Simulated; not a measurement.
**W(100) / 2 × (2 Mo(100), 2 W(100)) / W(100): do interface resistances add?**

Wanted: transmission through repeats of W(100) / 2 × (2 Mo(100), 2 W(100)) / W(100).

Method: plane-wave DFT, PBE, PAW files; ballistic transport by layer matching (Landauer), zero bias.

### Step 1. The starting structure

The cell holds 16 atoms: 12 W and 4 Mo. Its edges and angles: a = 3.165 Å, b = 3.165 Å, c = 25.212 Å, α = 90.0°, β = 90.0°, γ = 90.0°. It derives from W and Mo. Regions: lead, 10 atoms (10 W); films, 6 atoms (4 Mo and 2 W). The structure is stacked along c, and the current runs across the ab planes.

### Step 2. With 2 films

The film is laid into the lead at the lead's in-plane lattice, and the cell closes on the lead's own image. The mesh across the current, 24×24, is finer than the density's, because channels open and close sharply across the zone. Energies from -1 to 1 eV in steps of 0.036 eV cover the slope of the Fermi function at 300 K, so the program can form a conductance.

Contents of input.yaml:

```yaml
crystal:
  lattice:
    - [3.1648, 0.0, 0.0]
    - [0.0, 3.1648, 0.0]
    - [0.0, 0.0, 25.2121995564]
  atoms:
    - { symbol: W, position: [0.0, 0.0, 0.0313816333] }
    - { symbol: W, position: [0.5, 0.5, 0.0941448998] }
    - { symbol: W, position: [0.0, 0.0, 0.1569081663] }
    - { symbol: W, position: [0.5, 0.5, 0.2196714328] }
    - { symbol: W, position: [0.0, 0.0, 0.2824346993] }
    - { symbol: Mo, position: [0.5, 0.5, 0.3446714328] }
    - { symbol: Mo, position: [0.0, 0.0, 0.4063816333] }
    - { symbol: W, position: [0.5, 0.5, 0.4686183667] }
    - { symbol: W, position: [0.0, 0.0, 0.5313816333] }
    - { symbol: Mo, position: [0.5, 0.5, 0.5936183667] }
    - { symbol: Mo, position: [0.0, 0.0, 0.6553285672] }
    - { symbol: W, position: [0.5, 0.5, 0.7175653007] }
    - { symbol: W, position: [0.0, 0.0, 0.7803285672] }
    - { symbol: W, position: [0.5, 0.5, 0.8430918337] }
    - { symbol: W, position: [0.0, 0.0, 0.9058551002] }
    - { symbol: W, position: [0.5, 0.5, 0.9686183667] }
kpoints:
  mp_grid: { grid: [12, 12, 1] }
hamiltonian:
  xc: pbe
scf:
  occupations: { method: fermi_dirac, width: 0.1 }
output:
  transmission: { leads: [[0, 1]], kmesh: [24, 24], e_range: [-1.0, 1.0], de: 0.036 }
  write_potential: true
  write_density: true
  volumetric_format: npy
  elf: true
```

Started as:

```bash
> dft run input.yaml --threads 4 --pin off --max-ram 8192MiB --backend cpu --events-out ev --progress --plain --runs-dir out
```

Numbers of over 12 decimals in the logs are rounded to 6 here.

Log:

```text
Engine: dft, aarch64-unknown-linux-gnu
Pseudopotentials: kind: paw
Pseudopotential: W, paw, valence charge 14, recommended cutoff 420 eV (normal), W.paw
Pseudopotential: Mo, paw, valence charge 14, recommended cutoff 420 eV (normal), Mo.paw
Functional definition: PBE
  parameter kappa = 0.804
  parameter beta = 0.066725
  exchange = pbe_x(kappa = kappa, mu = beta*pi^2/3)
  correlation = pbe_c(beta = beta)
Crystal: 16 atoms, lattice volume = 252.524 Å³
Basis set: ecut = 420 eV, 4973 PW (Γ)
Bands: 135, of which v1, the nominal top of the filled ones, is band 112 counted from 1 (111 counted from 0)
Symmetry: 16 space group operations
Space group: P4/nmm (ITA 129), of the structure as read, at distance tolerance 6.3e-5 Å
k-points: 28 of 144
Non-local potential: W, projectors of the file, l = 0: 3, l = 1: 2, l = 2: 2, l = 3: 1
Non-local potential: Mo, projectors of the file, l = 0: 3, l = 1: 2, l = 2: 2, l = 3: 1
PAW form: soft (Blöchl's): semilocal exchange-correlation on the pseudo side does not see the compensation charge
PAW one-centre angular grid: W, 590 points (default); XC on 64 Gauss nodes
PAW one-centre angular grid: Mo, 590 points (default); XC on 64 Gauss nodes
Initial density: superposition of atomic densities (neutral atoms: chi_scale 0, normalization atom), corrected by the library's trained network
Initial wavefunctions: pseudopotential atomic-orbital guess
Functional: x = pbe(κ = 0.804, μ = 0.219515), c = pbe(β = 0.066725)
SCF iter   1: F=—  HF=-144442.045037 eV  |F-HF|=—  |Δ(HF+E_count)|=         —  Δρ=2.97e-3  dr2=6.18e-1  ethr=1.77e-3  ⟨swp⟩=4.3  Hψ=13844  notcnv=0
preconditioner: auto → Kerker (q_TF=auto, 2.674 Å⁻¹)  [metal: Δε(μ)=0.023 eV  Ē_g=4.945 eV  σ=0.100 eV  W_gap=0.06  n_scr=80 (ndim 8)  ℏωp=22.9 eV  f_vac=0.000  D(μ)=8.16/eV (n_scr^D=62)]
SCF iter   2: F=—  HF=-144442.037781 eV  |F-HF|=—  |Δ(HF+E_count)|=   7.26e-3  Δρ=1.77e-3  dr2=3.04e-1  ethr=2.76e-4  ⟨swp⟩=1.0  Hψ=4368  notcnv=0
SCF iter   3: F=—  HF=-144442.033274 eV  |F-HF|=—  |Δ(HF+E_count)|=   4.51e-3  Δρ=3.72e-4  dr2=8.82e-3  ethr=1.36e-4  ⟨swp⟩=1.0  Hψ=3779  notcnv=0
SCF iter   4: F=—  HF=-144442.033102 eV  |F-HF|=—  |Δ(HF+E_count)|=   1.72e-4  Δρ=8.01e-5  dr2=2.80e-4  ethr=3.94e-6  ⟨swp⟩=1.0  Hψ=3779  notcnv=0
SCF iter   5: F=—  HF=-144442.033091 eV  |F-HF|=—  |Δ(HF+E_count)|=   1.09e-5  Δρ=2.88e-5  dr2=1.59e-5  ethr=1.25e-7  ⟨swp⟩=1.7  Hψ=4035  notcnv=0
SCF iter   6: F=—  HF=-144442.033263 eV  |F-HF|=—  |Δ(HF+E_count)|=   1.72e-4  Δρ=6.09e-6  dr2=2.18e-7  ethr=7.08e-9  ⟨swp⟩=1.9  Hψ=4690  notcnv=0
SCF iter   7: F=-144442.033263 eV  HF=-144442.033263 eV  |F-HF|=3.33e-8  |Δ(HF+E_count)|=   3.37e-8  Δρ=1.26e-6  dr2=3.50e-8  ethr=4.46e-11  ⟨swp⟩=5.6  Hψ=9312  notcnv=0
SCF 1 converged in 7 iterations: F = -144442.033263 eV  dr2 = 3.50e-8
  greatest PAW one-centre occupation: 1.000 electrons in one spin orbital (limit 2), on the W atom at site 8 (counted from 0), in its partial waves of l = 0
transmission: 465 of 4641 steps passed
transmission: 929 of 4641 steps passed
[...]
transmission: 4641 of 4641 steps passed
SCF converged after 7 iterations
Free energy (F): -144442.033263 eV
Harris-Foulkes:  -144442.033263 eV  (|F-HF|=3.33e-8)
Internal energy: -144441.762349 eV  (E = F + TS)
E sigma→0 (E₀):  -144441.897806 eV
Entropy (-TS):   -0.270915 eV (-16.932 meV/atom)
Fermi energy:    22.276958 eV
--- Per-component energies (eV) ---
  E_band       = -1190.054451
  E_kinetic    = 7168.959484
  E_local      = -10318.910797  (includes V_loc(G=0)·N_el)
  E_nonlocal   = 574.872177
  E_hartree    = 3622.651021
  E_xc         = -3940.296811
  E_vxc        = -3785.642441  (∫ρ·V_xc dr)
  E_paw        = -115554.385646  (= ΣΔE_a)
  E_vpaw       = -2074.634449  (= ΣTr[D̂ρ^β])
  E_aug_tail   = -0.000529  (compensation charges beyond the density's cutoff)
  E_ewald      = -25994.651248
  E_smearing   = -0.270915  (= −TS)
  E_closure    = 0.000000  (closes the sum)
  Σ components = -144442.033263   (vs F -144442.033263, Δ=0.00e0)
--- Band table (eV; the first three rows and the last of 28) ---
  k-point 0: bands = [... 108 lower, 21.5840, 21.6871, 21.6871, 21.6965, 21.7056, 21.7056, 22.4347, 22.4451, ... 19 higher]
  k-point 1: bands = [... 108 lower, 21.8458, 21.8470, 21.9730, 21.9905, 22.0718, 22.1349, 22.1405, 22.1476, ... 19 higher]
  k-point 2: bands = [... 108 lower, 21.9343, 21.9366, 22.4481, 22.4642, 22.4672, 22.5280, 22.5830, 22.5894, ... 19 higher]
  k-point 27: bands = [... 108 lower, 22.5613, 22.5613, 23.2269, 23.2269, 24.0348, 24.0348, 24.1551, 24.1551, ... 19 higher]
--- Transmission ---
  basis      : 89 plane waves across, 51 finite elements along
  points     : 91, standing for a mesh of 24 x 24
  filling    : by the input's occupations and mesh, since the crystals that have channels conduct as metals do. If one of these is a semiconductor, that mesh has misplaced its level
  energies   : 56 from -1.000000 to 0.980000 eV about the Fermi level, 0.036000 eV apart; the leads are filled to 0.000000 eV, and channels, transmission and decay are at 0.008000 eV
  crystal 0  : W1, at the sites [0, 1], period 1.5824 Å, over 15.82 Å; its Hamiltonian steps by up to 1.3 meV
    offset         : up to 0.0000 Å between an atom of the period and one for which it stands
    filled         : 25.0 meV under the level at which it is neutral
    channels       : 1.232639e0 a spin
    conductance    : 9.5071e14 S/m² at 300 K; may be off by some 0.0 % by where its bands' edges are placed, 6.7 % from the k-mesh, 2.0 % from the distance to neutral
    slowest decay  : 0.0228 /Å at (0.2917, 0.2500)
  junction   : crystal 0 to crystal 0, 0.70 to 24.33 Å
    transmission   : 1.124604e0 a spin
    conductance    : 8.6783e14 S/m² at 300 K (9.1584e14 on every other point, 8.6650e14 on every other energy)
    error estimate : 0.2 % from the energy spacing and 0.2 % from band edges of the leads and from resonances (wavevectors taken as independent; lower de), 6.6 % from the k-mesh, 95.6 % from the steps of its leads' Hamiltonians or their offsets (lay more layers), 1.8 % from the distance to neutral
    resistance     : 1.0082e-4 Ω µm² beyond half of each lead's own
```

The job ended after 5.1 min (4 threads of Arm Neoverse V2, shared host; peak memory 1.3 GiB).

The column dr2 measures how far the density is from self-consistency, as an energy; F and HF (Harris–Foulkes) agree once it is small.

This step gave:

- free energy: -144442.0333 eV
- energy at zero smearing: -144441.8978 eV
- Fermi energy: 22.28 eV
- cell area: 10.02 Å²
- step of the lead's potential: 1.3 meV
- ballistic conductance of the lead: 9.51e14 S/m²
- estimated errors of the lead's conductance: 0, 6.7, 2 % (band edges, k-mesh, distance from neutral)
- lead conductance per cell: 1.229 G₀
- conductance of the junction: 8.68e14 S/m²
- junction conductance per cell: 1.122 G₀
- estimated errors of the junction's conductance: 0.2, 0.2, 6.6, 95.6, 1.8 % (energy step, band edges, k-mesh, leads' steps, distance from neutral)
- area resistance that the stack adds (contact term taken off, spin by spin): 0.1008 fΩ m²

Per spin. Table of transmission, zone mean by energy, zero at the Fermi level:

| energy (eV) | transmission, zone mean |
| --- | --- |
| -1.000 | 1.23 |
| -0.892 | 1.19 |
| -0.820 | 1.16 |
| -0.712 | 1.19 |
| -0.640 | 1.14 |
| -0.532 | 1.11 |
| -0.424 | 1.07 |
| -0.352 | 1.09 |
| -0.244 | 1.12 |
| -0.136 | 1.12 |
| -0.064 | 1.08 |
| 0.008 | 1.12 |
| 0.044 | 1.17 |
| 0.116 | 1.24 |
| 0.224 | 1.36 |
| 0.332 | 1.47 |
| 0.404 | 1.60 |
| 0.512 | 1.66 |
| 0.620 | 1.72 |
| 0.692 | 1.84 |
| 0.800 | 1.87 |
| 0.872 | 1.87 |
| 0.980 | 1.92 |

Per spin. The open channels, zone mean, lead by energy, zero at the Fermi level:

| energy (eV) | open channels, zone mean, lead |
| --- | --- |
| -1.000 | 1.32 |
| -0.892 | 1.27 |
| -0.820 | 1.27 |
| -0.712 | 1.29 |
| -0.640 | 1.23 |
| -0.532 | 1.20 |
| -0.424 | 1.15 |
| -0.352 | 1.15 |
| -0.244 | 1.20 |
| -0.136 | 1.21 |
| -0.064 | 1.17 |
| 0.008 | 1.23 |
| 0.044 | 1.27 |
| 0.116 | 1.33 |
| 0.224 | 1.53 |
| 0.332 | 1.66 |
| 0.404 | 1.83 |
| 0.512 | 1.86 |
| 0.620 | 1.98 |
| 0.692 | 2.12 |
| 0.800 | 2.15 |
| 0.872 | 2.17 |
| 0.980 | 2.27 |

Transmission over k1 and k2. At 0.0080 eV from the Fermi level.

Values, 12 rows by 16 columns, each cell a mean:
```
1.58 0.64 0.00 0.00 0.00 0.00 1.42 2.52 3.12 2.42 0.65 0.00 0.00 0.00 0.11 0.95
0.00 0.00 0.00 0.00 0.00 0.00 0.49 1.82 2.22 1.64 0.00 0.00 0.00 0.00 0.00 0.00
0.00 0.00 0.00 0.00 0.00 0.33 1.13 2.04 2.43 1.73 0.82 0.16 0.00 0.00 0.00 0.00
0.00 0.00 0.00 0.00 0.65 0.98 1.72 1.96 1.97 1.97 1.39 0.98 0.33 0.00 0.00 0.00
2.39 1.42 0.65 0.98 1.47 1.85 2.26 3.27 3.55 3.08 1.95 1.72 1.27 0.97 0.66 1.87
3.75 2.77 2.11 2.66 1.99 1.97 3.40 3.93 3.95 3.92 2.75 1.97 2.27 2.50 2.11 3.21
3.76 2.07 1.65 1.89 1.94 1.96 2.94 3.91 3.93 3.90 2.29 1.97 1.89 1.92 1.43 2.86
0.51 0.48 0.00 0.33 1.02 1.35 1.96 2.30 2.58 2.12 1.81 1.22 0.82 0.16 0.16 0.49
0.00 0.00 0.00 0.00 0.16 0.82 1.36 1.96 1.99 1.94 1.05 0.65 0.00 0.00 0.00 0.00
0.00 0.00 0.00 0.00 0.00 0.00 0.81 2.05 2.66 1.76 0.33 0.00 0.00 0.00 0.00 0.00
0.69 0.11 0.00 0.00 0.00 0.00 0.65 1.52 2.29 1.26 0.31 0.00 0.00 0.00 0.00 0.21
1.74 1.40 0.00 0.00 0.00 0.00 1.92 3.74 3.72 3.73 0.68 0.00 0.00 0.00 0.40 1.61
```
Columns: k1 (b1) from -0.5 to 0.458; rows upwards: k2 (b2) from -0.5 to 0.458.

Open channels over k1 and k2. At 0.0080 eV from the Fermi level.

Ten even steps from '_' (0.00) to '@' (4.00):
```
++++::____________::@@@@@@@@@@::____________::++
++::______________::::##@@##::::______________::
____________________::++++++::__________________
____________________++++##++++__________________
__________________::::######::::________________
________________::::++++++++++::::______________
______________::::++++++++++++++::::____________
____________::::::++++++++++++++::::::__________
++::::____::::++++++++@@@@@@++++++++::::____::::
@@@@::::++::++++++++@@@@@@@@@@++++++++::++::::@@
@@@@##++++##++++++@@@@@@@@@@@@@@++++++##++++##@@
@@@@@@++####++++++@@@@@@@@@@@@@@++++++####++@@@@
@@@@##++++##++++++@@@@@@@@@@@@@@++++++##++++##@@
@@@@::::++::++++++++@@@@@@@@@@++++++++::++::::@@
++::::____::::++++++++@@@@@@++++++++::::____::::
____________::::::++++++++++++++::::::__________
______________::::++++++++++++++::::____________
________________::::++++++++++::::______________
__________________::::######::::________________
____________________++++##++++__________________
____________________::++++++::__________________
++::______________::::##@@##::::______________::
++++::____________::@@@@@@@@@@::____________::++
++++++____________++@@@@@@@@@@++____________++++
```
Columns: k1 (b1) from -0.5 to 0.458; rows upwards: k2 (b2) from -0.5 to 0.458.

ELF in the ca plane at fractional y = 0.000, with atoms of W and Mo within 0.2 Å of it. It is the smooth field of the valence electrons, not physical close to the nuclei.

Ten even steps from '0' (0.11) to '9' (0.72), each cell a mean:
```
68486143277494142286592241597971331774851422
36763365247752464247752453267632553367623542
31013566531024565421124555310124565310135554
64346645664356545654456545543455556643465445
53235655542235555542245545421245556522355555
22322466422323565323323564223323564223224653
59894254269883253278882352499961442598942532
75066032184084141382282231594871231750751312
```
Columns run along c (16.0 Å, from fractional 0.00 to 0.63 of the cell), rows up along a (3.2 Å). Atoms in or near the plane, at fractional coordinates: W at (0.03, 0.00), W at (0.16, 0.00), W at (0.28, 0.00), Mo at (0.41, 0.00), W at (0.53, 0.00).

Electrostatic potential energy in the ca plane at fractional y = 0.000, with atoms of W and Mo within 0.2 Å of it. With pseudopotentials it is smooth inside the atoms' cores, unlike the true potential.

Ten even steps from '0' (-50 eV) to '9' (23 eV), each cell a mean:
```
41015899741026999730027999510048998410158997
75357999974458999864468999853479999743589999
98889999998899999998899999998899999988899999
99999999999999999999999999999999999999999999
99999999999999999999999999999999999999999999
87678999986679999986689999976789999876789999
62136999852137999742248999721258998521369998
40004899730015899620026998500037998300148997
```
Columns run along c (16.0 Å, from fractional 0.00 to 0.63 of the cell; values clipped at the 3rd and 97th percentile), rows up along a (3.2 Å). Atoms in or near the plane, at fractional coordinates: W at (0.03, 0.00), W at (0.16, 0.00), W at (0.28, 0.00), Mo at (0.41, 0.00), W at (0.53, 0.00).

Valence density in the ca plane at fractional y = 0.000, with atoms of W and Mo within 0.2 Å of it. It is the smooth field of the valence electrons, not physical close to the nuclei.

Values in e/Å³, 5 rows by 16 columns, each cell a mean:
```
3.2 2.4 0.3 2.5 3.1 0.3 1.7 3.8 0.4 1.1 4.6 0.7 0.7 4.1 1.2 0.4
0.6 0.5 0.3 0.5 0.6 0.3 0.4 0.6 0.3 0.3 0.6 0.3 0.3 0.6 0.4 0.3
0.3 0.3 0.3 0.3 0.3 0.3 0.3 0.3 0.3 0.3 0.3 0.3 0.3 0.3 0.3 0.3
1.1 0.9 0.3 0.9 1.1 0.3 0.6 1.3 0.3 0.5 1.4 0.4 0.4 1.4 0.5 0.3
3.7 2.9 0.3 3.0 3.6 0.3 2.1 4.3 0.5 1.4 5.6 0.8 0.8 4.6 1.5 0.5
```
Columns run along c (16.0 Å, from fractional 0.00 to 0.63 of the cell), rows up along a (3.2 Å). Atoms in or near the plane, at fractional coordinates: W at (0.03, 0.00), W at (0.16, 0.00), W at (0.28, 0.00), Mo at (0.41, 0.00), W at (0.53, 0.00).

The lead's potential steps by 1.3 meV from period to period, small in itself. The program estimates the junction's conductance to 6.6 % from the k-mesh, 1.8 % from the leads' distance from neutral and 96 % from their steps; more lead layers would test the latter.

By hand: 1/G − 1/G_lead = 1/0.8678 − 1/0.9507 = 0.100 fΩ m² with G in 10¹⁵ S/m².

### Step 3. With 3 films, bilayers 3

The stack now holds 3 films; the k-mesh follows the cell, and the energies span -0.27 to 0.27 eV.

System of this step: W(100) / 3 × (2 Mo(100), 2 W(100)) / W(100). The cell holds 20 atoms: 14 W and 6 Mo. Its edges and angles: a = 3.165 Å, b = 3.165 Å, c = 31.489 Å, α = 90.0°, β = 90.0°, γ = 90.0°. It derives from W and Mo. Regions: lead, 10 atoms (10 W); films, 10 atoms (6 Mo and 4 W). The structure is stacked along c, and the current runs across the ab planes.

Contents of input.yaml:

```yaml
crystal:
  lattice:
    - [3.1648, 0.0, 0.0]
    - [0.0, 3.1648, 0.0]
    - [0.0, 0.0, 31.4886993345]
  atoms:
    - { symbol: W, position: [0.0, 0.0, 0.0251264745] }
    - { symbol: W, position: [0.5, 0.5, 0.0753794234] }
    - { symbol: W, position: [0.0, 0.0, 0.1256323724] }
    - { symbol: W, position: [0.5, 0.5, 0.1758853213] }
    - { symbol: W, position: [0.0, 0.0, 0.2261382703] }
    - { symbol: Mo, position: [0.5, 0.5, 0.2759696376] }
    - { symbol: Mo, position: [0.0, 0.0, 0.3253794234] }
    - { symbol: W, position: [0.5, 0.5, 0.3752107908] }
    - { symbol: W, position: [0.0, 0.0, 0.4254637397] }
    - { symbol: Mo, position: [0.5, 0.5, 0.4752951071] }
    - { symbol: Mo, position: [0.0, 0.0, 0.5247048929] }
    - { symbol: W, position: [0.5, 0.5, 0.5745362603] }
    - { symbol: W, position: [0.0, 0.0, 0.6247892092] }
    - { symbol: Mo, position: [0.5, 0.5, 0.6746205766] }
    - { symbol: Mo, position: [0.0, 0.0, 0.7240303624] }
    - { symbol: W, position: [0.5, 0.5, 0.7738617297] }
    - { symbol: W, position: [0.0, 0.0, 0.8241146787] }
    - { symbol: W, position: [0.5, 0.5, 0.8743676276] }
    - { symbol: W, position: [0.0, 0.0, 0.9246205766] }
    - { symbol: W, position: [0.5, 0.5, 0.9748735255] }
kpoints:
  mp_grid: { grid: [12, 12, 1] }
hamiltonian:
  xc: pbe
scf:
  occupations: { method: fermi_dirac, width: 0.1 }
output:
  transmission:
    leads: [[0, 1]]
    kmesh: [24, 24]
    e_range: [-0.27, 0.27]
    de: 0.036
  write_potential: true
  write_density: true
  volumetric_format: npy
```

Log:

```text
[...]
Crystal: 20 atoms, lattice volume = 315.390 Å³
Basis set: ecut = 420 eV, 6209 PW (Γ)
Bands: 168, of which v1, the nominal top of the filled ones, is band 140 counted from 1 (139 counted from 0)
Symmetry: 16 space group operations
[...]
k-points: 28 of 144
[...]
--- Transmission ---
  basis      : 89 plane waves across, 63 finite elements along
  points     : 91, standing for a mesh of 24 x 24
[...]
filled         : 36.7 meV under the level at which it is neutral
    channels       : 1.232639e0 a spin
[...]
slowest decay  : 0.0237 /Å at (0.2917, 0.2500)
  junction   : crystal 0 to crystal 0, 0.70 to 30.60 Å
    transmission   : 1.134829e0 a spin
[...]
resistance     : 9.4594e-5 Ω µm² beyond half of each lead's own
[key lines of the parts left out:]
SCF converged after 7 iterations
Free energy (F): -175123.736396 eV
Fermi energy:    22.198239 eV
```

Run time: 2.5 min. Hardware: 4 threads; peak memory 1.9 GiB; 7.6 min of CPU time.

This step gave:

* free energy: -175123.7364 eV
* energy at zero smearing: -175123.5600 eV
* Fermi energy: 22.20 eV
* ballistic conductance of the lead: 9.42e14 S/m²
* estimated errors of the lead's conductance: 0, 6.6, 3 % (band edges, k-mesh, distance from neutral)
* lead conductance per cell: 1.218 G₀
* conductance of the junction: 8.65e14 S/m²
* junction conductance per cell: 1.118 G₀
* estimated errors of the junction's conductance: 0.3, 0.2, 6.4, 0.4, 2.2 % (energy step, band edges, k-mesh, leads' steps, distance from neutral)
* area resistance that the stack adds (contact term taken off, spin by spin): 0.09459 fΩ m²

Per spin. Table of transmission, zone mean by energy, zero at the Fermi level:

| energy (eV) | transmission, zone mean |
| --- | --- |
| -0.270 | 1.10 |
| -0.234 | 1.10 |
| -0.198 | 1.12 |
| -0.162 | 1.12 |
| -0.126 | 1.11 |
| -0.090 | 1.09 |
| -0.054 | 1.07 |
| -0.018 | 1.08 |
| 0.018 | 1.13 |
| 0.054 | 1.14 |
| 0.090 | 1.18 |
| 0.126 | 1.22 |
| 0.162 | 1.25 |
| 0.198 | 1.28 |
| 0.234 | 1.36 |
| 0.270 | 1.40 |

The conductance of the junction is 8.6e14 S/m², 0.33 % under the 8.7e14 S/m² of the last finished run, within the error estimates, leads' steps apart, of 6.6 and 6.4 %.

(Continued in part 2 of 2.)

[Logs are printed without paths, hosts, clocks, repeated set-up lines and the standing remarks that a program may print on its own settings, such as how far it seeks lower states.]

[Hosts, paths, dates, database ids (printed as entryN), source tags and the programs' standing remarks are cut or masked in the printed files.]
